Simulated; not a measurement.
# Local environments in void in SiC (68 atoms)

The cell holds 68 atoms: 34 Si and 34 C. Cell: a = 9.228 Å, b = 9.228 Å, c = 10.096 Å, α = 90.0°, β = 90.0°, γ = 120.0°. It derives from SiC (wurtzite), repeated 3×3×2. Wurtzite SiC (a = 3.076 Å, c = 5.048 Å), 3 x 3 x 2 conventional cells, the 2 Si, 2 C nearest the centre removed; not relaxed, displaced by a Gaussian of 0.02 Å. Nearest the centre at fractional (0.525, 0.519, 0.507): C65 at 2.41 Å, C30 at 2.48 Å, Si59 at 2.62 Å, Si37 at 2.65 Å, C36 at 2.66 Å, Si43 at 2.74 Å, Si35 at 2.76 Å, C66 at 3.10 Å.

Method: Kohn-Sham DFT, PBE, PAW (set soft_2), plane waves (cutoff 420 eV, k-mesh 2×2×1, fermi-dirac smearing of 0.025 eV, spin polarised, started with 8 parallel moments, ending at 2.0 μB in the cell), at the geometry as built.

The whole cell was solved; only parts of it are printed.

The surroundings of the centre named in the set-up, nearest first, numbered as they follow in the input and with coordinates relative to it.

| atom | x | y | z | distance (Å) | bonds | Löwdin charge (e) | moment (μB) | Fx | Fy | Fz (eV/Å) |
| --- | --- | --- | --- | --- | --- | --- | --- | --- | --- | --- |
| C65 | 0.63 | 1.21 | -1.98 | 2.41 | 3 | -0.78 | 0.30 | 0.07 | -0.55 | -1.34 |
| C30 | 0.65 | -2.33 | 0.51 | 2.48 | 3 | -0.78 | 0.24 | 0.61 | -0.50 | 1.46 |
| Si59 | 2.18 | -1.44 | -0.08 | 2.62 | 3 | 0.86 | 0.00 | -0.91 | -0.47 | -0.15 |
| Si37 | -0.92 | 0.30 | 2.47 | 2.65 | 3 | 0.81 | 0.02 | -0.82 | 0.30 | -0.80 |
| C36 | -0.93 | -1.50 | -1.99 | 2.66 | 3 | -0.79 | 0.30 | 0.38 | -0.20 | -1.25 |
| Si43 | -2.46 | 1.21 | -0.07 | 2.74 | 3 | 0.83 | 0.00 | 0.55 | -0.61 | 0.22 |
| Si35 | -0.90 | 0.25 | -2.60 | 2.76 | 4 | 1.04 | 0.00 | 0.09 | 0.89 | 1.72 |
| C66 | 0.63 | 2.99 | 0.52 | 3.10 | 3 | -0.84 | -0.02 | -0.21 | 0.97 | 0.98 |
| C58 | 2.17 | -1.52 | -1.96 | 3.30 | 4 | -0.96 | 0.00 | -0.15 | 0.87 | -0.45 |
| Si60 | 2.19 | 0.30 | 2.48 | 3.32 | 3 | 0.90 | 0.00 | -1.06 | -0.66 | -0.11 |
| C68 | 0.61 | 1.23 | 3.09 | 3.38 | 4 | -0.96 | 0.01 | 0.57 | -0.95 | -1.19 |
| C42 | -2.49 | 1.20 | -1.97 | 3.39 | 4 | -0.96 | 0.00 | 0.65 | -0.55 | 0.14 |
| Si57 | 2.19 | 0.30 | -2.58 | 3.40 | 4 | 1.06 | 0.00 | -1.78 | -0.30 | 0.38 |
| C6 | -2.43 | -2.36 | 0.55 | 3.43 | 3 | -0.74 | -0.03 | -1.30 | -1.40 | 0.58 |
| Si31 | 0.60 | -2.38 | 2.46 | 3.47 | 4 | 1.07 | 0.00 | 0.80 | 0.13 | -1.74 |
| C38 | -0.87 | -1.50 | 3.08 | 3.54 | 4 | -0.97 | 0.01 | -1.43 | 0.64 | 0.07 |
| Si27 | 0.60 | -2.40 | -2.61 | 3.60 | 4 | 1.07 | 0.00 | -0.10 | 0.76 | 1.33 |
| Si21 | 3.69 | 1.17 | -0.07 | 3.87 | 3 | 0.83 | 0.00 | 0.35 | 0.09 | 0.25 |
| C44 | -2.45 | 2.95 | 0.57 | 3.88 | 4 | -0.99 | 0.02 | -0.14 | 0.56 | -0.53 |
| Si67 | 0.63 | 2.97 | 2.43 | 3.89 | 4 | 1.07 | 0.00 | -0.24 | 0.21 | -1.03 |
| Si51 | -0.94 | 3.83 | -0.10 | 3.94 | 4 | 1.08 | 0.00 | 0.88 | -0.05 | 0.13 |
| Si64 | 0.63 | 2.98 | -2.58 | 3.99 | 4 | 1.06 | 0.00 | 0.06 | -0.70 | 0.49 |
| C14 | -3.99 | 0.29 | 0.55 | 4.03 | 4 | -0.98 | 0.00 | -0.30 | 0.22 | 0.06 |
| C61 | 2.17 | -1.48 | 3.08 | 4.05 | 4 | -0.97 | 0.01 | -0.21 | 0.05 | -0.43 |
| C46 | -2.48 | 1.22 | 3.09 | 4.15 | 4 | -0.99 | 0.01 | 0.60 | -0.49 | -0.11 |
| Si29 | 0.60 | -4.13 | -0.08 | 4.18 | 4 | 1.08 | 0.00 | 0.68 | 1.07 | -0.27 |
| Si7 | -2.47 | -2.37 | 2.47 | 4.22 | 4 | 1.06 | 0.00 | 0.85 | 0.69 | -1.17 |
| Si13 | -3.98 | -1.46 | -0.07 | 4.24 | 4 | 1.06 | 0.00 | 0.78 | -0.88 | -0.41 |
| Si3 | -2.43 | -2.39 | -2.61 | 4.29 | 4 | 1.08 | 0.00 | -0.24 | 0.41 | 1.30 |
| C20 | 3.71 | 1.14 | -1.97 | 4.35 | 4 | -0.99 | 0.00 | -0.19 | 0.70 | 0.66 |
| Si5 | 2.17 | 3.81 | -0.06 | 4.39 | 4 | 1.06 | 0.00 | 0.04 | 1.16 | -0.74 |
| C52 | 3.67 | -2.35 | 0.57 | 4.40 | 4 | -0.96 | 0.02 | 0.54 | 0.11 | 0.04 |
| C50 | -0.92 | 3.86 | -1.97 | 4.43 | 4 | -0.99 | 0.00 | -0.57 | -0.17 | -0.69 |
| Si45 | -2.44 | 2.97 | 2.43 | 4.55 | 4 | 1.10 | 0.00 | -0.09 | 0.16 | 0.32 |
| C34 | -0.91 | 0.27 | -4.48 | 4.58 | 4 | -0.99 | 0.04 | 0.00 | 0.62 | -0.73 |
| C28 | 0.60 | -4.16 | -1.97 | 4.64 | 4 | -1.00 | 0.00 | 0.51 | -0.50 | -0.16 |
| Si15 | -3.96 | 0.30 | 2.43 | 4.66 | 4 | 1.10 | 0.00 | -0.65 | 0.03 | 0.35 |
| Si41 | -2.47 | 2.95 | -2.64 | 4.66 | 4 | 1.07 | 0.00 | 0.23 | 0.34 | 1.03 |
| C12 | -3.98 | -1.51 | -1.96 | 4.69 | 4 | -0.98 | 0.00 | -0.34 | 0.35 | -0.66 |
| Si11 | -4.02 | 0.28 | -2.60 | 4.79 | 4 | 1.07 | 0.00 | 1.07 | -0.75 | 0.42 |
| C22 | 3.74 | 2.98 | 0.58 | 4.82 | 4 | -0.99 | 0.01 | -1.11 | -1.23 | -0.84 |
| Si5 | -2.44 | -4.18 | -0.06 | 4.84 | 4 | 1.06 | 0.00 | 0.04 | 1.16 | -0.74 |
| C4 | 2.17 | 3.85 | -1.97 | 4.84 | 4 | -0.99 | 0.00 | 0.13 | -0.53 | -0.09 |
| C24 | 3.67 | 1.14 | 3.05 | 4.91 | 4 | -0.98 | 0.00 | 0.93 | 1.19 | 0.33 |
| C56 | 2.14 | 0.32 | -4.49 | 4.99 | 4 | -1.01 | 0.02 | 0.26 | -1.06 | 0.35 |
| C54 | -0.91 | 3.85 | 3.09 | 5.02 | 4 | -1.00 | 0.00 | -0.01 | 0.02 | -0.41 |

The column of bonds counts only the pairs C-Si within 2.28 Å; other neighbours, such as metal atoms beside each other in a compound, aren't counted, and periodic images can show an atom twice.

The surroundings of Si37, which has 3 bonded neighbours where the commonest count for Si is 4, nearest first, numbered as they follow in the input and with coordinates relative to it.

| atom | x | y | z | distance (Å) | bonds | Löwdin charge (e) | moment (μB) | Fx | Fy | Fz (eV/Å) |
| --- | --- | --- | --- | --- | --- | --- | --- | --- | --- | --- |
| Si37 | 0.00 | 0.00 | 0.00 | 0.00 | 3 | 0.81 | 0.02 | -0.82 | 0.30 | -0.80 |
| C68 | 1.53 | 0.93 | 0.62 | 1.89 | 4 | -0.96 | 0.01 | 0.57 | -0.95 | -1.19 |
| C38 | 0.05 | -1.80 | 0.61 | 1.90 | 4 | -0.97 | 0.01 | -1.43 | 0.64 | 0.07 |
| C46 | -1.57 | 0.92 | 0.62 | 1.92 | 4 | -0.99 | 0.01 | 0.60 | -0.49 | -0.11 |
| Si15 | -3.04 | 0.00 | -0.04 | 3.04 | 4 | 1.10 | 0.00 | -0.65 | 0.03 | 0.35 |
| Si39 | -1.52 | 0.89 | 2.49 | 3.05 | 4 | 1.08 | 0.00 | -0.17 | -0.51 | 0.66 |
| Si45 | -1.53 | 2.67 | -0.04 | 3.07 | 4 | 1.10 | 0.00 | -0.09 | 0.16 | 0.32 |
| Si31 | 1.51 | -2.68 | -0.01 | 3.08 | 4 | 1.07 | 0.00 | 0.80 | 0.13 | -1.74 |
| Si62 | 1.56 | 0.89 | 2.50 | 3.08 | 4 | 1.10 | 0.00 | -0.96 | -0.64 | 0.49 |
| Si33 | -0.01 | -1.79 | 2.51 | 3.08 | 4 | 1.09 | 0.00 | 0.59 | 0.05 | 0.04 |
| Si67 | 1.55 | 2.67 | -0.04 | 3.08 | 4 | 1.07 | 0.00 | -0.24 | 0.21 | -1.03 |
| Si7 | -1.55 | -2.67 | 0.00 | 3.09 | 4 | 1.06 | 0.00 | 0.85 | 0.69 | -1.17 |
| Si60 | 3.10 | 0.00 | 0.01 | 3.10 | 3 | 0.90 | 0.00 | -1.06 | -0.66 | -0.11 |
| Si43 | -1.54 | 0.91 | -2.54 | 3.11 | 3 | 0.83 | 0.00 | 0.55 | -0.61 | 0.22 |
| C34 | 0.01 | -0.03 | 3.14 | 3.14 | 4 | -0.99 | 0.04 | 0.00 | 0.62 | -0.73 |
| C44 | -1.54 | 2.65 | -1.90 | 3.60 | 4 | -0.99 | 0.02 | -0.14 | 0.56 | -0.53 |
| C16 | -3.09 | -1.76 | 0.59 | 3.60 | 4 | -1.00 | 0.00 | 0.51 | -0.25 | 0.79 |
| C54 | 0.01 | 3.55 | 0.62 | 3.60 | 4 | -1.00 | 0.00 | -0.01 | 0.02 | -0.41 |
| C6 | -1.51 | -2.66 | -1.92 | 3.61 | 3 | -0.74 | -0.03 | -1.30 | -1.40 | 0.58 |
| C61 | 3.09 | -1.78 | 0.61 | 3.62 | 4 | -0.97 | 0.01 | -0.21 | 0.05 | -0.43 |
| C14 | -3.07 | -0.01 | -1.92 | 3.62 | 4 | -0.98 | 0.00 | -0.30 | 0.22 | 0.06 |
| C30 | 1.57 | -2.63 | -1.96 | 3.64 | 3 | -0.78 | 0.24 | 0.61 | -0.50 | 1.46 |
| C66 | 1.55 | 2.69 | -1.95 | 3.67 | 3 | -0.84 | -0.02 | -0.21 | 0.97 | 0.98 |

The column of bonds counts only the pairs C-Si within 2.28 Å; other neighbours, such as metal atoms beside each other in a compound, aren't counted, and periodic images can show an atom twice.

Local excerpt of 46 atoms (numbers count through the whole input) about C6, which bears the longest force; x, y, z are measured from there.

| atom | x | y | z | distance (Å) | bonds | Löwdin charge (e) | moment (μB) | Fx | Fy | Fz (eV/Å) |
| --- | --- | --- | --- | --- | --- | --- | --- | --- | --- | --- |
| C6 | 0.00 | 0.00 | 0.00 | 0.00 | 3 | -0.74 | -0.03 | -1.30 | -1.40 | 0.58 |
| Si13 | -1.55 | 0.90 | -0.62 | 1.90 | 4 | 1.06 | 0.00 | 0.78 | -0.88 | -0.41 |
| Si5 | -0.01 | -1.82 | -0.60 | 1.92 | 4 | 1.06 | 0.00 | 0.04 | 1.16 | -0.74 |
| Si7 | -0.04 | -0.01 | 1.92 | 1.92 | 4 | 1.06 | 0.00 | 0.85 | 0.69 | -1.17 |
| C66 | -1.55 | -2.64 | -0.03 | 3.06 | 3 | -0.84 | -0.02 | -0.21 | 0.97 | 0.98 |
| C36 | 1.50 | 0.86 | -2.53 | 3.07 | 3 | -0.79 | 0.30 | 0.38 | -0.20 | -1.25 |
| C12 | -1.55 | 0.85 | -2.51 | 3.07 | 4 | -0.98 | 0.00 | -0.34 | 0.35 | -0.66 |
| C14 | -1.55 | 2.65 | 0.00 | 3.07 | 4 | -0.98 | 0.00 | -0.30 | 0.22 | 0.06 |
| C8 | -0.03 | -1.76 | 2.52 | 3.07 | 4 | -1.00 | 0.01 | 0.33 | -0.77 | 0.33 |
| C22 | 1.56 | -2.65 | 0.03 | 3.08 | 4 | -0.99 | 0.01 | -1.11 | -1.23 | -0.84 |
| C4 | -0.01 | -1.78 | -2.52 | 3.08 | 4 | -0.99 | 0.00 | 0.13 | -0.53 | -0.09 |
| C30 | 3.08 | 0.03 | -0.03 | 3.08 | 3 | -0.78 | 0.24 | 0.61 | -0.50 | 1.46 |
| C16 | -1.57 | 0.90 | 2.51 | 3.10 | 4 | -1.00 | 0.00 | 0.51 | -0.25 | 0.79 |
| C38 | 1.56 | 0.86 | 2.54 | 3.10 | 4 | -0.97 | 0.01 | -1.43 | 0.64 | 0.07 |
| C52 | -3.12 | 0.00 | 0.02 | 3.12 | 4 | -0.96 | 0.02 | 0.54 | 0.11 | 0.04 |
| Si3 | 0.01 | -0.03 | -3.16 | 3.16 | 4 | 1.08 | 0.00 | -0.24 | 0.41 | 1.30 |
| Si29 | 3.03 | -1.77 | -0.63 | 3.57 | 4 | 1.08 | 0.00 | 0.68 | 1.07 | -0.27 |
| Si31 | 3.03 | -0.02 | 1.92 | 3.58 | 4 | 1.07 | 0.00 | 0.80 | 0.13 | -1.74 |
| Si23 | 1.50 | -2.68 | 1.87 | 3.59 | 4 | 1.08 | 0.00 | 0.23 | 0.02 | 1.13 |
| Si15 | -1.53 | 2.66 | 1.88 | 3.60 | 4 | 1.10 | 0.00 | -0.65 | 0.03 | 0.35 |
| Si37 | 1.51 | 2.66 | 1.92 | 3.61 | 3 | 0.81 | 0.02 | -0.82 | 0.30 | -0.80 |
| Si67 | -1.55 | -2.66 | 1.89 | 3.61 | 4 | 1.07 | 0.00 | -0.24 | 0.21 | -1.03 |
| Si43 | -0.03 | 3.57 | -0.61 | 3.62 | 3 | 0.83 | 0.00 | 0.55 | -0.61 | 0.22 |
| Si53 | -3.08 | -0.02 | 1.91 | 3.62 | 4 | 1.09 | 0.00 | -0.54 | 0.05 | -0.31 |
| Si51 | -3.12 | -1.80 | -0.64 | 3.66 | 4 | 1.08 | 0.00 | 0.88 | -0.05 | 0.13 |
| C28 | 3.03 | -1.80 | -2.52 | 4.33 | 4 | -1.00 | 0.00 | 0.51 | -0.50 | -0.16 |
| C32 | 3.05 | -1.79 | 2.50 | 4.33 | 4 | -1.00 | 0.01 | -0.21 | -0.21 | 0.14 |
| C42 | -0.05 | 3.55 | -2.52 | 4.36 | 4 | -0.96 | 0.00 | 0.65 | -0.55 | 0.14 |
| Si35 | 1.53 | 2.61 | -3.14 | 4.36 | 4 | 1.04 | 0.00 | 0.09 | 0.89 | 1.72 |
| C50 | -3.10 | -1.78 | -2.52 | 4.37 | 4 | -0.99 | 0.00 | -0.57 | -0.17 | -0.69 |
| Si27 | 3.03 | -0.04 | -3.16 | 4.38 | 4 | 1.07 | 0.00 | -0.10 | 0.76 | 1.33 |
| C54 | -3.09 | -1.78 | 2.54 | 4.38 | 4 | -1.00 | 0.00 | -0.01 | 0.02 | -0.41 |
| Si64 | -1.55 | -2.65 | -3.13 | 4.39 | 4 | 1.06 | 0.00 | 0.06 | -0.70 | 0.49 |
| C46 | -0.05 | 3.58 | 2.54 | 4.39 | 4 | -0.99 | 0.01 | 0.60 | -0.49 | -0.11 |
| Si19 | 1.52 | -2.70 | -3.12 | 4.40 | 4 | 1.08 | 0.00 | -0.32 | 0.55 | 0.05 |
| Si11 | -1.58 | 2.64 | -3.15 | 4.40 | 4 | 1.07 | 0.00 | 1.07 | -0.75 | 0.42 |
| Si49 | -3.10 | -0.02 | -3.18 | 4.44 | 4 | 1.07 | 0.00 | 0.49 | 0.13 | 1.32 |
| Si21 | -3.10 | 3.52 | -0.62 | 4.74 | 3 | 0.83 | 0.00 | 0.35 | 0.09 | 0.25 |
| Si59 | 4.61 | 0.91 | -0.63 | 4.74 | 3 | 0.86 | 0.00 | -0.91 | -0.47 | -0.15 |
| Si59 | -4.62 | 0.91 | -0.63 | 4.75 | 3 | 0.86 | 0.00 | -0.91 | -0.47 | -0.15 |
| Si21 | 1.51 | -4.47 | -0.62 | 4.76 | 3 | 0.83 | 0.00 | 0.35 | 0.09 | 0.25 |
| Si33 | 1.50 | 0.87 | 4.44 | 4.76 | 4 | 1.09 | 0.00 | 0.59 | 0.05 | 0.04 |
| Si1 | -0.03 | -1.80 | 4.42 | 4.77 | 4 | 1.06 | 0.00 | 0.25 | 0.21 | 0.32 |
| Si9 | -1.57 | 0.87 | 4.45 | 4.80 | 4 | 1.07 | 0.00 | 0.81 | 0.20 | -0.36 |
| C2 | 0.01 | -0.01 | -5.03 | 5.03 | 4 | -1.00 | 0.02 | -1.08 | -0.44 | -0.64 |
| C2 | 0.01 | -0.01 | 5.06 | 5.06 | 4 | -1.00 | 0.02 | -1.08 | -0.44 | -0.64 |

The column of bonds counts only the pairs C-Si within 2.28 Å; other neighbours, such as metal atoms beside each other in a compound, aren't counted, and periodic images can show an atom twice.

Neighbours are counted within 2.28 Å (C-Si), cutoffs set anew for this text.

Length of the force by element and coordination:

| element | coordination | atoms | mean length of the force (eV/Å) | spread | least | most |
| --- | --- | --- | --- | --- | --- | --- |
| C | all | 34 | 1.06 | 0.444 | 0.332 | 2.00 |
| C | 3 | 5 | 1.57 | 0.244 | 1.33 | 2.00 |
| C | 4 | 29 | 0.974 | 0.412 | 0.332 | 1.86 |
| Si | all | 34 | 1.10 | 0.427 | 0.367 | 1.94 |
| Si | 3 | 5 | 0.953 | 0.291 | 0.440 | 1.25 |
| Si | 4 | 29 | 1.12 | 0.442 | 0.367 | 1.94 |

Löwdin charges by element and coordination (they lack the spilled electrons, 0.042 e an atom on average):

| element | coordination | atoms | mean charge (e) | spread | least | most |
| --- | --- | --- | --- | --- | --- | --- |
| C | all | 34 | -0.957 | 0.0724 | -1.01 | -0.742 |
| C | 3 | 5 | -0.787 | 0.032 | -0.842 | -0.742 |
| C | 4 | 29 | -0.986 | 0.013 | -1.01 | -0.96 |
| Si | all | 34 | 1.04 | 0.0824 | 0.813 | 1.10 |
| Si | 3 | 5 | 0.846 | 0.0323 | 0.813 | 0.901 |
| Si | 4 | 29 | 1.07 | 0.0142 | 1.04 | 1.10 |

In the spin-polarised runs the search for a state of lower energy was switched off. The run was spin polarised, started with 8 parallel moments, ending at 2.0 μB in the cell; that starting order needn't be the real material's, and it bears on forces, charges and levels. The Löwdin charges lack the electrons that the projection spills, 0.042 e an atom on average.

The run (SCF and DOS, PBE, spin-polarised, SiC, 68 atoms, k-mesh 2×2×1, cutoff 420 eV) took 68 s on 4 threads of Arm Neoverse V2, shared host.

[Hosts, paths, dates, database ids (printed as entryN), source tags and the programs' standing remarks are cut or masked in the printed files.]
